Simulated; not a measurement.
# SiC/Be2C/NbC: a contact from a semiconductor to a metal

Wanted: barrier heights, local density of states and T(E) for SiC/Be2C/NbC. The semiconductor is SiC zinc blende(111), undoped, with its far face capped by hydrogen, and the metal is NbC rock salt(111), with Be2C fluorite(111) between them (whole trilayers). After relaxation the nearest pair at the metal is C–Be at 2.20 Å, at a slant. The common net has a side of 3.097 Å, which strains the semiconductor by +0.0 %, the layer between by +1.1 % and the metal by -2.7 %, against typed lattice constants near PBE's. The first steps treat the bulk crystals alone.

Method: PBE DFT, plane waves, PAW files, in the first sound run; inputs show where later runs differ.

### Step 1. The starting structure

It takes space group F-43m (No. 216, cubic). The conventional cell has a = 4.380 Å, b = 4.380 Å, c = 4.380 Å, α = 90.00°, β = 90.00°, γ = 90.00°. Si has 4 C at 1.90 Å nearest. C has 4 Si at 1.90 Å nearest. Farther neighbours are not listed.

### Step 2. Layer spacing of the electrode, electrode SiC zinc blende(111)

The electrode is held to the junction's net and relaxed along the normal; its spacing is used for the ideal lead layers.

input.yaml reads:

```yaml
crystal:
  lattice:
    - [3.097, 0.0, 0.0]
    - [-1.5485, 2.6820806755, 0.0]
    - [0.0, 0.0, 7.5866014998]
  atoms:
    - { symbol: Si, position: [0.0, 0.0, 0.0] }
    - { symbol: C, position: [0.0, 0.0, 0.25] }
    - { symbol: Si, position: [0.3333333333, 0.6666666667, 0.3333333333] }
    - { symbol: C, position: [0.3333333333, 0.6666666667, 0.5833333333] }
    - { symbol: Si, position: [0.6666666667, 0.3333333333, 0.6666666667] }
    - { symbol: C, position: [0.6666666667, 0.3333333333, 0.9166666667] }
kpoints:
  mp_grid: { grid: [12, 12, 4] }
scf:
  occupations: { method: fermi_dirac, width: 0.1 }
  max_iter: 150
hamiltonian:
  xc: pbe
relax:
  f_tol: 0.01
  max_steps: 40
  cell: { fix: [a, b, angles] }
```

On the command line:

```bash
> dft run input.yaml --threads 4 --pin off --max-ram 16384MiB --backend cpu --events-out ev --progress --plain --runs-dir out
```

Numbers of over 12 decimals in the logs are rounded to 6 here.

What it wrote:

```text
Engine: dft, aarch64-unknown-linux-gnu
Pseudopotentials: kind: paw
Pseudopotential: Si, paw, valence charge 4, recommended cutoff 420 eV (normal), Si.paw
Pseudopotential: C, paw, valence charge 4, recommended cutoff 420 eV (normal), C.paw
Functional definition: PBE
  parameter kappa = 0.804
  parameter beta = 0.066725
  exchange = pbe_x(kappa = kappa, mu = beta*pi^2/3)
  correlation = pbe_c(beta = beta)
Crystal: 6 atoms, lattice volume = 63.017 Å³
Basis set: ecut = 420 eV, 1225 PW (Γ), exchange–correlation on 48×48×108 points (8 copies of the dense FFT grid, shifted against one another)
Bands: 18, of which v1, the nominal top of the filled ones, is band 12 counted from 1 (11 counted from 0)
Symmetry: 18 space group operations
Space group: R3m (ITA 160), of the structure as read, at distance tolerance 4.0e-5 Å
k-points: 69 of 576 (time reversal used)
Non-local potential: Si, projectors of the file, l = 0: 2, l = 1: 2, l = 2: 2
Non-local potential: C, projectors of the file, l = 0: 2, l = 1: 2, l = 2: 1
PAW form: soft (Blöchl's): semilocal exchange-correlation on the pseudo side does not see the compensation charge
PAW one-centre angular grid: Si, 110 points (default); XC on 64 Gauss nodes
PAW one-centre angular grid: C, 110 points (default); XC on 64 Gauss nodes
Initial density: superposition of atomic densities (neutral atoms: chi_scale 0, normalization atom), corrected by the library's trained network
Initial wavefunctions: pseudopotential atomic-orbital guess
Functional: x = pbe(κ = 0.804, μ = 0.219515), c = pbe(β = 0.066725)
SCF iter   1: F=—  HF=-2661.480583 eV  |F-HF|=—  |Δ(HF+E_count)|=         —  Δρ=2.38e-3  dr2=3.80e-3  ethr=1.77e-3  ⟨swp⟩=5.7  Hψ=7146  notcnv=0
preconditioner: auto → none  [insulator: Δε(μ)=1.348 eV  Ē_g=11.854 eV  σ=0.100 eV  W_gap=1.00  n_scr=4 (ndim 8)  ℏωp=22.9 eV  f_vac=0.000  D(μ)=0.00/eV (n_scr^D=0)  ε∞_Penn≈4.7]
SCF iter   2: F=—  HF=-2661.480514 eV  |F-HF|=—  |Δ(HF+E_count)|=   6.86e-5  Δρ=5.54e-4  dr2=5.85e-5  ethr=1.58e-5  ⟨swp⟩=2.3  Hψ=2590  notcnv=0
SCF iter   3: F=—  HF=-2661.480679 eV  |F-HF|=—  |Δ(HF+E_count)|=   1.65e-4  Δρ=2.58e-4  dr2=1.20e-5  ethr=2.44e-7  ⟨swp⟩=2.8  Hψ=1980  notcnv=0
iter 4 did not close the SCF: its close was put off for the readings that it lacked (scf_convergence_deferred on its scf_iter line)
SCF iter   4: F=-2661.480725 eV  HF=-2661.480725 eV  |F-HF|=1.88e-7  |Δ(HF+E_count)|=   4.61e-5  Δρ=1.36e-5  dr2=5.17e-8  ethr=5.01e-8  ⟨swp⟩=2.0  Hψ=1946  notcnv=0
iter 5 did not close the SCF: its close was put off for the readings that it lacked (scf_convergence_deferred on its scf_iter line)
SCF iter   5: F=-2661.480725 eV  HF=-2661.480725 eV  |F-HF|=7.41e-10  |Δ(HF+E_count)|=   2.12e-7  Δρ=1.49e-6  dr2=9.24e-10  ethr=2.16e-10  ⟨swp⟩=2.0  Hψ=1968  notcnv=0
SCF iter   6: F=-2661.480725 eV  HF=-2661.480725 eV  |F-HF|=3.09e-11  |Δ(HF+E_count)|=  8.72e-10  Δρ=2.40e-7  dr2=2.16e-11  ethr=3.85e-12  ⟨swp⟩=1.4  Hψ=3467  notcnv=0
SCF 1 converged in 6 iterations: F = -2661.480725 eV  dr2 = 2.16e-11
  greatest PAW one-centre occupation: 0.643 electrons in one spin orbital (limit 2), on the C atom at site 5 (counted from 0), in its partial waves of l = 0
relax step   1: F+E_penalty+E_count = -2661.48072521 eV  Δ(F+E_penalty+E_count) = +0.000e0 eV  max|allowed force component| = 6.019e-4 eV/Å  Δτ_max = 0.0000 Å  P = -0.028 GPa  Ω = 63.017 Å³  fix = [a, b, alpha, beta, gamma]  reactions: a -0.015, b -0.015 GPa  (6 SCF iters, dr2 threshold 1.00e-7 eV, accepted)
Crystal: 6 atoms, lattice volume = 63.013 Å³
Initial density: handed on by an earlier stage of this run
Initial wavefunctions: those handed on with the density
iter 1 solved again at ethr=1.37e-9 eV; its pass at ethr=3.10e-3 eV (dr2=3.29e-7 eV) is discarded
SCF iter   1: F=—  HF=-2661.480711 eV  |F-HF|=—  |Δ(HF+E_count)|=         —  Δρ=2.20e-5  dr2=3.34e-7  ethr=1.37e-9  ⟨swp⟩=2.7  Hψ=6870  notcnv=0
preconditioner: auto → none  [insulator: Δε(μ)=1.373 eV  Ē_g=11.864 eV  σ=0.100 eV  W_gap=1.00  n_scr=4 (ndim 8)  ℏωp=22.9 eV  f_vac=0.000  D(μ)=0.00/eV (n_scr^D=0)  ε∞_Penn≈4.7]
SCF iter   2: F=—  HF=-2661.480735 eV  |F-HF|=—  |Δ(HF+E_count)|=   2.39e-5  Δρ=5.92e-6  dr2=1.72e-8  ethr=1.37e-9  ⟨swp⟩=2.0  Hψ=2070  notcnv=0
iter 3 did not close the SCF: its close was put off for the readings that it lacked (scf_convergence_deferred on its scf_iter line)
SCF iter   3: F=-2661.480735 eV  HF=-2661.480735 eV  |F-HF|=8.64e-11  |Δ(HF+E_count)|=   4.45e-9  Δρ=1.91e-6  dr2=1.30e-9  ethr=7.19e-11  ⟨swp⟩=2.1  Hψ=2054  notcnv=0
iter 4 did not close the SCF: its close was put off for the readings that it lacked (scf_convergence_deferred on its scf_iter line)
SCF iter   4: F=-2661.480735 eV  HF=-2661.480735 eV  |F-HF|=1.64e-11  |Δ(HF+E_count)|=  2.50e-11  Δρ=3.09e-7  dr2=2.37e-11  ethr=5.40e-12  ⟨swp⟩=2.0  Hψ=2072  notcnv=0
iter 5 did not close the SCF: its close was put off for the readings that it lacked (scf_convergence_deferred on its scf_iter line)
SCF iter   5: F=-2661.480735 eV  HF=-2661.480735 eV  |F-HF|=9.09e-13  |Δ(HF+E_count)|=  1.86e-11  Δρ=2.91e-8  dr2=3.26e-13  ethr=1.00e-12  ⟨swp⟩=1.0  Hψ=1242  notcnv=0
iter 6 did not close the SCF: its close was put off for the readings that it lacked (scf_convergence_deferred on its scf_iter line)
SCF iter   6: F=-2661.480735 eV  HF=-2661.480735 eV  |F-HF|=4.55e-13  |Δ(HF+E_count)|=  4.55e-13  Δρ=5.73e-9  dr2=1.10e-14  ethr=1.00e-12  ⟨swp⟩=1.0  Hψ=1242  notcnv=0
SCF iter   7: F=-2661.480735 eV  HF=-2661.480735 eV  |F-HF|=0.00e0  |Δ(HF+E_count)|=  1.36e-12  Δρ=1.24e-9  dr2=7.56e-16  ethr=1.00e-12  ⟨swp⟩=1.0  Hψ=2760  notcnv=0
SCF 2 converged in 7 iterations: F = -2661.480735 eV  dr2 = 7.56e-16
relax step   2: F+E_penalty+E_count = -2661.48073472 eV  Δ(F+E_penalty+E_count) = -9.504e-6 eV  max|allowed force component| = 1.022e-3 eV/Å  Δτ_max = 0.0000 Å  P = -0.011 GPa  Ω = 63.013 Å³  energy of the carried Pulay correction = +8.637e-6 eV  fix = [a, b, alpha, beta, gamma]  reactions: a -0.010, b -0.010 GPa  (7 SCF iters, dr2 threshold 7.10e-9 eV, accepted)
Initial wavefunctions: pseudopotential atomic-orbital guess (no wavefunctions were taken with the density)
iter 1 solved again at ethr=7.88e-8 eV; its pass at ethr=3.10e-3 eV (dr2=1.89e-5 eV) is discarded
SCF iter   1: F=—  HF=-2661.480711 eV  |F-HF|=—  |Δ(HF+E_count)|=         —  Δρ=4.10e-6  dr2=4.73e-9  ethr=7.88e-8  ⟨swp⟩=3.0  Hψ=10492  notcnv=0
eigensolver tolerance schedule: the retry pair's looser diagonalisation over-reported the residual by 3996.91 of it (diagonalisation noise at 0.11 of the residual, at the tolerance the schedule requests for it); recorded, not acted on — ethr = c·dr2/N_el stays at c = 1.0e-1
SCF iter   2: F=—  HF=-2661.480735 eV  |F-HF|=—  |Δ(HF+E_count)|=   2.40e-5  Δρ=2.24e-6  dr2=1.79e-9  ethr=1.97e-11  ⟨swp⟩=3.0  Hψ=2815  notcnv=0
SCF iter   3: F=—  HF=-2661.480735 eV  |F-HF|=—  |Δ(HF+E_count)|=  2.13e-10  Δρ=1.44e-6  dr2=6.54e-10  ethr=7.44e-12  ⟨swp⟩=1.0  Hψ=1242  notcnv=0
SCF iter   4: F=—  HF=-2661.480735 eV  |F-HF|=—  |Δ(HF+E_count)|=  4.27e-11  Δρ=9.20e-7  dr2=2.44e-10  ethr=2.73e-12  ⟨swp⟩=1.0  Hψ=1242  notcnv=0
SCF iter   5: F=—  HF=-2661.480735 eV  |F-HF|=—  |Δ(HF+E_count)|=  1.82e-12  Δρ=7.00e-7  dr2=1.37e-10  ethr=1.02e-12  ⟨swp⟩=1.0  Hψ=1242  notcnv=0
SCF iter   6: F=—  HF=-2661.480735 eV  |F-HF|=—  |Δ(HF+E_count)|=  9.09e-13  Δρ=5.39e-7  dr2=8.16e-11  ethr=1.00e-12  ⟨swp⟩=1.0  Hψ=1242  notcnv=0
iter 7 did not close the SCF: its close was put off for the readings that it lacked (scf_convergence_deferred on its scf_iter line)
SCF iter   7: F=-2661.480735 eV  HF=-2661.480735 eV  |F-HF|=1.82e-12  |Δ(HF+E_count)|=  9.09e-13  Δρ=2.86e-7  dr2=2.31e-11  ethr=1.00e-12  ⟨swp⟩=1.0  Hψ=1242  notcnv=0
iter 8 did not close the SCF: its close was put off for the readings that it lacked (scf_convergence_deferred on its scf_iter line)
SCF iter   8: F=-2661.480735 eV  HF=-2661.480735 eV  |F-HF|=4.55e-13  |Δ(HF+E_count)|=  9.09e-13  Δρ=1.04e-7  dr2=3.04e-12  ethr=1.00e-12  ⟨swp⟩=1.0  Hψ=1242  notcnv=0
iter 9 did not close the SCF: its close was put off for the readings that it lacked (scf_convergence_deferred on its scf_iter line)
SCF iter   9: F=-2661.480735 eV  HF=-2661.480735 eV  |F-HF|=4.55e-13  |Δ(HF+E_count)|=  9.09e-13  Δρ=3.64e-8  dr2=3.63e-13  ethr=1.00e-12  ⟨swp⟩=1.0  Hψ=1242  notcnv=0
iter 10 did not close the SCF: its close was put off for the readings that it lacked (scf_convergence_deferred on its scf_iter line)
SCF iter  10: F=-2661.480735 eV  HF=-2661.480735 eV  |F-HF|=1.36e-12  |Δ(HF+E_count)|=  4.55e-13  Δρ=3.81e-10  dr2=8.67e-17  ethr=1.00e-12  ⟨swp⟩=1.0  Hψ=1242  notcnv=0
SCF iter  11: F=-2661.480735 eV  HF=-2661.480735 eV  |F-HF|=9.09e-13  |Δ(HF+E_count)|=  9.09e-13  Δρ=4.02e-10  dr2=8.26e-17  ethr=1.00e-12  ⟨swp⟩=1.0  Hψ=2766  notcnv=0
SCF 3 converged in 11 iterations: F = -2661.480735 eV  dr2 = 8.26e-17
relax step   3: F+E_penalty+E_count = -2661.48073472 eV  Δ(F+E_penalty+E_count) = +2.274e-12 eV  max|allowed force component| = 1.022e-3 eV/Å  Δτ_max = 0.0000 Å  P = -0.012 GPa  Ω = 63.013 Å³  fix = [a, b, alpha, beta, gamma]  reactions: a -0.011, b -0.011 GPa  stress off target by 1.37e-2 GPa on what of the cell is left free  SCF on the basis re-selected at this cell (its energy is not comparable with the rows above)  (11 SCF iters)
basis re-selected at this cell: Δ(F+E_penalty+E_count) = +2.274e-12 eV, ΔP = -0.000 GPa vs the last step (what re-selecting the basis moved, of the pressure what is left beyond the Pulay correction that the steps carried, after the strain that the cell walked since its last selection, with what the two solves' SCF thresholds leave and, on support functions, any second-order correction that the steps lacked; it is no  [...]
SCF converged after 11 iterations
Free energy (F): -2661.480735 eV
Harris-Foulkes:  -2661.480735 eV  (|F-HF|=9.09e-13)
Internal energy: -2661.480680 eV  (E = F + TS)
E sigma→0 (E₀):  -2661.480708 eV
Entropy (-TS):   -0.000054 eV (-0.009 meV/atom)
Fermi energy:    10.071551 eV
--- Per-component energies (eV) ---
  E_band       = 82.509951
  E_kinetic    = 404.742827
  E_local      = -315.956988  (includes V_loc(G=0)·N_el)
  E_nonlocal   = 154.990211
  E_hartree    = 96.611039
  E_xc         = -315.708293
  E_vxc        = -327.066085  (∫ρ·V_xc dr)
  E_paw        = -1836.062422  (= ΣΔE_a)
  E_vpaw       = -27.422126  (= ΣTr[D̂ρ^β])
  E_aug_tail   = 0.000034  (compensation charges beyond the density's cutoff)
  E_ewald      = -850.097088
  E_smearing   = -0.000054  (= −TS)
  E_closure    = 0.000000  (closes the sum)
  Σ components = -2661.480735   (vs F -2661.480735, Δ=0.00e0)
--- Forces (eV/Å), atoms counted from 1 ---
  atom   1  Si    -0.00000000     0.00000000     0.00102225
  atom   2  C      0.00000000    -0.00000000    -0.00102214
  atom   3  Si    -0.00000000     0.00000000     0.00102225
  atom   4  C      0.00000000    -0.00000000    -0.00102214
  atom   5  Si    -0.00000000     0.00000000     0.00102225
  atom   6  C      0.00000000    -0.00000000    -0.00102214
  max |Σ_I F_I| component: 3.54e-7 eV/Å
--- Stress (GPa, compression-positive) ---
       -0.010601       0.000000      -0.000000
        0.000000      -0.010601      -0.000000
       -0.000000      -0.000000      -0.013740
  P = ⅓ Tr σ = -0.0116 GPa (-0.116 kbar)
--- Relaxed structure (2 steps of the walk, 2 accepted, 1 SCFs on fresh bases) ---
  F+E_penalty+E_count = -2661.48073472 eV   max|allowed force component| = 1.022e-3 eV/Å   (the final SCF, on the basis selected at the relaxed cell)
  cell:  # Å, volume = 63.0125 Å³
    - [3.097000, 0, 0]
    - [-1.548500, 2.682081, 0]
    - [0, 0, 7.586017]
  atoms:
    - { symbol: Si, position: [0, 0, -3.873759538431512e-6] }
    - { symbol: C, position: [0, 0, 0.250004] }
    - { symbol: Si, position: [0.333333, 0.666667, 0.333329] }
    - { symbol: C, position: [0.333333, 0.666667, 0.583337] }
    - { symbol: Si, position: [0.666667, 0.333333, 0.666663] }
    - { symbol: C, position: [0.666667, 0.333333, 0.916671] }
```

Elapsed: 6.3 s, on 4 threads of Arm Neoverse V1, shared host; peak memory 0.43 GiB.

Little changed from the start: no atom moved by 0.005 Å and no cell edge by 0.1 %.

This step gave:

| Item | Value |
| --- | --- |
| free energy | -2661.4807 eV |
| Fermi energy | 10.07 eV |
| pressure | -0.01165 GPa |

### Step 3. Layer spacing of the electrode, electrode NbC rock salt(111)

System of this step: NbC. Symmetry: R-3m, No. 166, trigonal system. The conventional cell has a = 3.097 Å, b = 3.097 Å, c = 7.940 Å, α = 90.00°, β = 90.00°, γ = 120.00°. Nearest to Nb lie 6 C at 2.22 Å. C has 6 Nb at 2.22 Å nearest. Farther neighbours are not listed.

The electrode is held to the junction's net and relaxed along the normal; its spacing is used for the ideal lead layers.

input.yaml, the sections that differ from step 2:

```yaml
crystal:
  lattice:
    - [3.097, 0.0, 0.0]
    - [-1.5485, 2.6820806755, 0.0]
    - [0.0, 0.0, 7.9399398645]
  atoms:
    - { symbol: Nb, position: [0.0, 0.0, 0.0] }
    - { symbol: C, position: [0.3333333333, 0.6666666667, 0.1666666667] }
    - { symbol: Nb, position: [0.6666666667, 0.3333333333, 0.3333333333] }
    - { symbol: C, position: [0.0, 0.0, 0.5] }
    - { symbol: Nb, position: [0.3333333333, 0.6666666667, 0.6666666667] }
    - { symbol: C, position: [0.6666666667, 0.3333333333, 0.8333333333] }
# kpoints, scf, hamiltonian, relax: as in step 2
```

What it wrote:

```text
[...]
Crystal: 6 atoms, lattice volume = 65.952 Å³
Basis set: ecut = 420 eV, 1263 PW (Γ), exchange–correlation on 48×48×108 points (8 copies of the dense FFT grid, shifted against one another)
Bands: 32, of which v1, the nominal top of the filled ones, is band 26 counted from 1 (25 counted from 0)
Symmetry: 36 space group operations
[...]
k-points: 69 of 576
[...]
SCF iter   1: F=—  HF=-14412.838147 eV  |F-HF|=—  |Δ(HF+E_count)|=         —  Δρ=3.90e-3  dr2=1.23e-2  ethr=1.77e-3  ⟨swp⟩=5.0  Hψ=8850  notcnv=0
[...]
SCF iter   6: F=-14412.834912 eV  HF=-14412.834912 eV  |F-HF|=8.48e-10  |Δ(HF+E_count)|=   1.36e-8  Δρ=1.98e-6  dr2=2.55e-9  ethr=9.54e-11  ⟨swp⟩=1.8  Hψ=6937  notcnv=0
SCF 1 converged in 6 iterations: F = -14412.834912 eV  dr2 = 2.55e-9
[...]
relax step   1: F+E_penalty+E_count = -14412.83491210 eV  Δ(F+E_penalty+E_count) = +0.000e0 eV  max|allowed force component| = 3.385e-26 eV/Å  Δτ_max = 0.0000 Å  P = +8.311 GPa  Ω = 65.952 Å³  fix = [a, b, alpha, beta, gamma]  reactions: a +13.860, b +13.860 GPa  (6 SCF iters, dr2 threshold 1.00e-7 eV, accepted)
Crystal: 6 atoms, lattice volume = 65.355 Å³
[...]
SCF iter   5: F=-14412.836584 eV  HF=-14412.836584 eV  |F-HF|=3.69e-10  |Δ(HF+E_count)|=   9.00e-8  Δρ=4.76e-6  dr2=1.08e-8  ethr=1.18e-9  ⟨swp⟩=4.0  Hψ=6552  notcnv=0
SCF 2 converged in 5 iterations: F = -14412.836584 eV  dr2 = 1.08e-8
relax step   2: F+E_penalty+E_count = -14412.83658407 eV  Δ(F+E_penalty+E_count) = -1.672e-3 eV  max|allowed force component| = 2.220e-26 eV/Å  Δτ_max = 0.0000 Å  P = +11.385 GPa  Ω = 65.355 Å³  energy of the carried Pulay correction = +9.003e-4 eV  fix = [a, b, alpha, beta, gamma]  reactions: a +15.874, b +15.874 GPa  (5 SCF iters, dr2 threshold 6.00e-7 eV, accepted)
Crystal: 6 atoms, lattice volume = 65.632 Å³
[...]
SCF iter   4: F=-14412.838216 eV  HF=-14412.838216 eV  |F-HF|=6.32e-9  |Δ(HF+E_count)|=   5.08e-7  Δρ=1.65e-5  dr2=1.11e-7  ethr=1.18e-9  ⟨swp⟩=2.9  Hψ=9064  notcnv=0
SCF 3 converged in 4 iterations: F = -14412.838216 eV  dr2 = 1.11e-7
relax step   3: F+E_penalty+E_count = -14412.83821589 eV  Δ(F+E_penalty+E_count) = -1.632e-3 eV  max|allowed force component| = 4.776e-26 eV/Å  Δτ_max = 0.0000 Å  P = +9.942 GPa  Ω = 65.632 Å³  energy of the carried Pulay correction = +4.821e-4 eV  fix = [a, b, alpha, beta, gamma]  reactions: a +14.926, b +14.926 GPa  (4 SCF iters, dr2 threshold 6.00e-7 eV, accepted)
[...]
SCF iter   5: F=-14412.837797 eV  HF=-14412.837797 eV  |F-HF|=3.64e-12  |Δ(HF+E_count)|=  9.09e-11  Δρ=8.37e-8  dr2=2.32e-12  ethr=1.00e-12  ⟨swp⟩=4.0  Hψ=6771  notcnv=0
SCF 4 converged in 5 iterations: F = -14412.837797 eV  dr2 = 2.32e-12
relax step   4: F+E_penalty+E_count = -14412.83779694 eV  Δ(F+E_penalty+E_count) = +4.190e-4 eV  max|allowed force component| = 2.151e-26 eV/Å  Δτ_max = 0.0000 Å  P = +9.934 GPa  Ω = 65.632 Å³  fix = [a, b, alpha, beta, gamma]  reactions: a +14.922, b +14.922 GPa  stress off target by 3.98e-2 GPa on what of the cell is left free  SCF on the basis re-selected at this cell (its energy is not comparable with the rows above)  (5 SCF iters)
[...]
SCF converged after 5 iterations
Free energy (F): -14412.837797 eV
[...]
Internal energy: -14412.762221 eV  (E = F + TS)
E sigma→0 (E₀):  -14412.800009 eV
Entropy (-TS):   -0.075576 eV (-12.596 meV/atom)
Fermi energy:    19.227847 eV
[...]
--- Stress (GPa, compression-positive) ---
       14.921561      -0.000000       0.000000
        0.000000      14.921561       0.000000
        0.000000       0.000000      -0.039839
  P = ⅓ Tr σ = 9.9344 GPa (99.344 kbar)
--- Relaxed structure (3 steps of the walk, 3 accepted, 1 SCFs on fresh bases) ---
[...]
cell:  # Å, volume = 65.6319 Å³
    - [3.097000, 0, 0]
    - [-1.548500, 2.682081, 0]
    - [0, 0, 7.901367]
  atoms:
    - { symbol: Nb, position: [0, 0, 0] }
    - { symbol: C, position: [0.333333, 0.666667, 0.166667] }
    - { symbol: Nb, position: [0.666667, 0.333333, 0.333333] }
    - { symbol: C, position: [0, 0, 0.5] }
    - { symbol: Nb, position: [0.333333, 0.666667, 0.666667] }
    - { symbol: C, position: [0.666667, 0.333333, 0.833333] }
```

Wall time 6.5 s (4 threads); peak memory 0.44 GiB; 25 s of CPU time.

Step by step:

| step | energy less that of the first step (eV) | largest force component (eV/Å) | pressure (GPa) | volume (Å³) |
| --- | --- | --- | --- | --- |
| 1 | 0.0000 | 0.0000 | 8.31 | 65.95 |
| 2 | -0.0017 | 0.0000 | 11.38 | 65.36 |
| 3 | -0.0033 | 0.0000 | 9.94 | 65.63 |
| 4* | -0.0029 | 0.0000 | 9.93 | 65.63 |

Relaxation steps marked * repeat the geometry before them on a plane-wave basis chosen anew for their cell, so energy and pressure can jump there.

Forces are held to the 36 operations that the run works with; a distortion that breaks them can't arise in this run.

| conventional cell, symmetrised | before | after | change |
| --- | --- | --- | --- |
| a (Å) | 3.097 | 3.097 | -0.0 % |
| b (Å) | 3.097 | 3.097 | -0.0 % |
| c (Å) | 7.940 | 7.901 | -0.5 % |
| volume (Å³/atom) | 10.99 | 10.94 | -0.5 % |

The relaxed structure:

```xyz
6
Lattice="3.0970 0.0000 0.0000 -1.5485 2.6821 0.0000 0.0000 0.0000 7.9014" Properties=species:S:1:pos:R:3 pbc="T T T"
Nb    0.0000    0.0000    0.0000
C     0.0000    1.7881    1.3169
Nb    1.5485    0.8940    2.6338
C     0.0000    0.0000    3.9507
Nb    0.0000    1.7881    5.2676
C     1.5485    0.8940    6.5845
```

Numbers from this step:

```yaml
free_energy: -14412.8378 eV
fermi_energy: 19.23 eV
pressure: 9.934 GPa
```

(Continued in part 2 of 4.)

[Logs are printed without paths, hosts, clocks, repeated set-up lines and the standing remarks that a program may print on its own settings, such as how far it seeks lower states.]

[Hosts, paths, dates, database ids (printed as entryN), source tags and the programs' standing remarks are cut or masked in the printed files.]
